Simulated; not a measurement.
# YAs (honeycomb monolayer): band edges against the vacuum level, part 2 of 2

Wanted: ionisation potential and electron affinity of YAs (honeycomb monolayer) from density functionals and G0W0.

Density functionals and G0W0, plane waves, PAW, Coulomb interaction cut off across the vacuum. Known limits of the many-body steps: not at the basis limit; coarse mesh for a sheet; no spin-orbit coupling.

So far. Step 4 (PBE0, 3×3×1 mesh): The gap stands +1.53 eV against PBE. Step 5 (G0W0@PBE, 109 bands, 6×6×1 mesh): The gap on the mesh goes from 1.67 eV to 2.66 eV, a correction of +0.99 eV. Between the two edge states, bare exchange in place of the xc potential would open the gap by 5.94 eV, and correlation takes back 4.95 eV.

### Step 6. G0W0@PBE, 287 bands, 6×6×1 mesh

Level of this step: G0W0 on PBE, plane waves, PAW.

Bands and screening cutoff are moved together, since each hides the error of the other.

Contents of input.yaml:

```yaml
crystal:
  lattice:
    - [4.6985374882, 0.0, 0.0]
    - [-2.3492687441, 4.0690528254, 0.0]
    - [0.0, 0.0, 23.2]
  atoms:
    - { symbol: "Y", position: [0.3333333333, 0.6666666667, 0.4999703186] }
    - { symbol: As, position: [0.6666666667, 0.3333333333, 0.5000296814] }
  periodic: [true, true, false]
kpoints:
  mp_grid: { grid: [6, 6, 1] }
hamiltonian:
  xc: pbe
scf:
  occupations: { method: fixed }
gw:
  n_empty_bands: 274
  ecut_chi: 42.0
  qp_bands: [v2, c2]
  qp_kpoints: band_edges
  screening: { model: contour_deformation }
```

Run with:

```console
> dft run input.yaml --threads 8 --pin off --max-ram 13824MiB --backend cpu --events-out ev --progress --plain --runs-dir out
```

Numbers of over 12 decimals in the logs are rounded to 6 here.

Log:

```text
[...]
Crystal: 2 atoms, lattice volume = 443.551 Å³
Basis set: ecut = 420 eV, 8675 PW (Γ)
Bands: 17, of which v1, the nominal top of the filled ones, is band 13 counted from 1 (12 counted from 0)
Symmetry: 6 space group operations
[...]
k-points: 7 of 36 (time reversal used)
[...]
1    15     -1.5913    -7.7496    -4.5498   -13.3863  0.6919    -0.4298    -0.5044  root
[...]
6    12     -4.8648   -14.4041     1.6759   -11.9139  0.7317    -5.7042    -5.6790  root
     6    13     -4.8379   -13.1910     1.1551   -11.3155  0.7169    -5.5782    -5.5584  root
     6    14     -2.4703    -8.8915    -3.2532   -13.2421  0.7361    -1.3314    -1.3728  root
     6    15     -2.4082    -6.6428    -3.6520   -11.2555  0.7285    -1.4101    -1.4475  root
[key lines of the parts left out:]
SCF converged after 7 iterations
Free energy (F): -8705.568800 eV
Fermi energy:    -4.496765 eV
```

Wall time 60 s (8 threads of Arm Neoverse V1, shared host); peak memory 4.7 GiB; 7.5 min of CPU time.

Numbers from this step:

| Property | Result |
| --- | --- |
| bands summed | 287 |
| plane waves in the screening matrix | 295 |
| G0W0 gap on the mesh | 2.866 eV |
| k of the valence top | 0, -0.5, 0 |
| k of the conduction bottom | 0, 0, 0 |
| starting gap on the mesh | 1.668 eV |
| least direct G0W0 gap on the computed points | 3.450 eV |

Against the run with 6×6×1 mesh, 96 empty bands, screening to 21 eV, the gap moves by +0.21 eV.

### Step 7. G0W0@PBE, 602 bands, 6×6×1 mesh

Changes to input.yaml since step 6:

```diff
@@ -15,5 +15,6 @@
   occupations: { method: fixed }
+  convergence: { dr2_threshold: 1.0e-10 }
 gw:
-  n_empty_bands: 274
-  ecut_chi: 42.0
+  n_empty_bands: 589
+  ecut_chi: 70.0
   qp_bands: [v2, c2]
```

Log:

```text
[...]
Crystal: 2 atoms, lattice volume = 443.551 Å³
Basis set: ecut = 420 eV, 8675 PW (Γ)
Bands: 17, of which v1, the nominal top of the filled ones, is band 13 counted from 1 (12 counted from 0)
Symmetry: 6 space group operations
[...]
k-points: 7 of 36 (time reversal used)
[...]
1    15     -1.5915    -7.7497    -4.6958   -13.3863  0.6884    -0.5971    -0.6506  root
[...]
6    12     -4.8650   -14.4041     1.4966   -11.9139  0.7280    -5.8985    -5.8585  root
     6    13     -4.8380   -13.1911     0.9907   -11.3155  0.7137    -5.7543    -5.7229  root
     6    14     -2.4705    -8.8915    -3.4292   -13.2421  0.7325    -1.5213    -1.5490  root
     6    15     -2.4084    -6.6429    -3.7723   -11.2555  0.7260    -1.5402    -1.5680  root
[key lines of the parts left out:]
SCF converged after 9 iterations
Free energy (F): -8705.568800 eV
Fermi energy:    -4.496954 eV
```

It took 4.4 min on 8 threads; peak memory 10 GiB; 34 min of CPU time.

Numbers from this step:

- bands summed: 602
- plane waves in the screening matrix: 589
- G0W0 gap on the mesh: 3.045 eV
- k of the valence top: 0, -0.5, 0
- k of the conduction bottom: 0, 0, 0
- starting gap on the mesh: 1.668 eV
- least direct G0W0 gap on the computed points: 3.531 eV

Against the run with 6×6×1 mesh, 274 empty bands, screening to 42 eV, the gap moves by +0.18 eV.

### Step 8. G0W0@PBE, 1096 bands, 6×6×1 mesh

Changes to input.yaml since step 7:

```diff
@@ -15,6 +15,5 @@
   occupations: { method: fixed }
-  convergence: { dr2_threshold: 1.0e-10 }
 gw:
-  n_empty_bands: 589
-  ecut_chi: 70.0
+  n_empty_bands: 1083
+  ecut_chi: 105.0
   qp_bands: [v2, c2]
```

Log:

```text
[...]
Crystal: 2 atoms, lattice volume = 443.551 Å³
Basis set: ecut = 420 eV, 8675 PW (Γ)
Bands: 17, of which v1, the nominal top of the filled ones, is band 13 counted from 1 (12 counted from 0)
Symmetry: 6 space group operations
[...]
k-points: 7 of 36 (time reversal used)
[...]
1    15     -1.5913    -7.7496    -4.7909   -13.3863  0.6862    -0.7036    -0.7456  root
[...]
6    12     -4.8648   -14.4041     1.3817   -11.9139  0.7270    -6.0250    -5.9732  root
     6    13     -4.8379   -13.1910     0.8892   -11.3155  0.7129    -5.8645    -5.8242  root
     6    14     -2.4703    -8.8915    -3.5431   -13.2421  0.7310    -1.6421    -1.6627  root
     6    15     -2.4082    -6.6428    -3.8496   -11.2555  0.7246    -1.6226    -1.6451  root
[key lines of the parts left out:]
SCF converged after 7 iterations
Free energy (F): -8705.568800 eV
Fermi energy:    -4.496765 eV
```

Run time: 22 min. Hardware: 8 threads; peak memory 8.7 GiB; 2.6 h of CPU time.

Numbers from this step:

```
bands summed                                 : 1096
plane waves in the screening matrix          : 1059
G0W0 gap on the mesh                         : 3.159 eV
k of the valence top                         : 0, -0.5, 0
k of the conduction bottom                   : 0, 0, 0
starting gap on the mesh                     : 1.668 eV
least direct G0W0 gap on the computed points : 3.578 eV
```

Against the run with 6×6×1 mesh, 589 empty bands, screening to 70 eV, the gap moves by +0.11 eV.

### Step 9. Edges on one scale

Energies in eV below the vacuum level of the top face. Times are wall times on 8 threads of Arm Neoverse V1, shared host, good to a factor of about two.

```
               level   mesh  ionisation potential  electron affinity  difference     time
                 PBE  6×6×1                  4.50               2.83        1.67    2.3 s
               HSE06  3×3×1                  5.04               2.52        2.51     15 s
                PBE0  3×3×1                  5.38               2.18        3.20     15 s
 G0W0@PBE, 109 bands  6×6×1                  4.74               2.08        2.66     14 s
 G0W0@PBE, 287 bands  6×6×1                  5.05               2.19        2.87     60 s
 G0W0@PBE, 602 bands  6×6×1                  5.29               2.25        3.05  4.4 min
G0W0@PBE, 1096 bands  6×6×1                  5.44               2.29        3.16   22 min
```

### Step 10. What came out

| Quantity | Value |
| --- | --- |
| PBE | IP 4.50 eV, EA 2.83 eV |
| HSE06 | IP 5.04 eV, EA 2.52 eV |
| PBE0 | IP 5.38 eV, EA 2.18 eV |
| G0W0@PBE, 1096 bands (short of the band limit) | IP 5.44 eV, EA 2.29 eV |
| estimated G0W0 limit | IP 5.63 eV, EA 2.34 eV |
| known limits | not at the basis limit; coarse mesh for a sheet; no spin-orbit coupling |

**Reading.** From 109 to 1096 bands the ionisation potential grows by +0.71 eV while the gap changes by +0.50 eV. A line in one over the bands estimates limits of 5.63 eV and 2.34 eV; the pair below gives 5.51 eV for the first, so the estimate is still climbing and is likely low. Against PBE, G0W0 at that limit moves the valence edge by −1.13 eV and the conduction edge by +0.50 eV. Absolute G0W0 levels, the valence edge above all, usually converge more slowly with bands than the gap, and all values hold for this one mesh. The mesh in the plane is coarse for a sheet; gap and any exciton binding can still move on denser ones. The many-body steps are scalar-relativistic: spin-orbit coupling is not in them.

[Paths, hosts, dates, memory and timing lines, banners, echoed tables and standing remarks are left out of the program output.]

[Logs are printed without paths, hosts, clocks, repeated set-up lines and the standing remarks that a program may print on its own settings, such as how far it seeks lower states.]

[Runs of the session that timed out or met a known fault of the program may be left out.]

[Cells called generated may have been cut or substituted from an entry of the Crystallography Open Database or the Materials Project.]

[Hosts, paths, dates, database ids (printed as entryN), source tags and the programs' standing remarks are cut or masked in the printed files.]
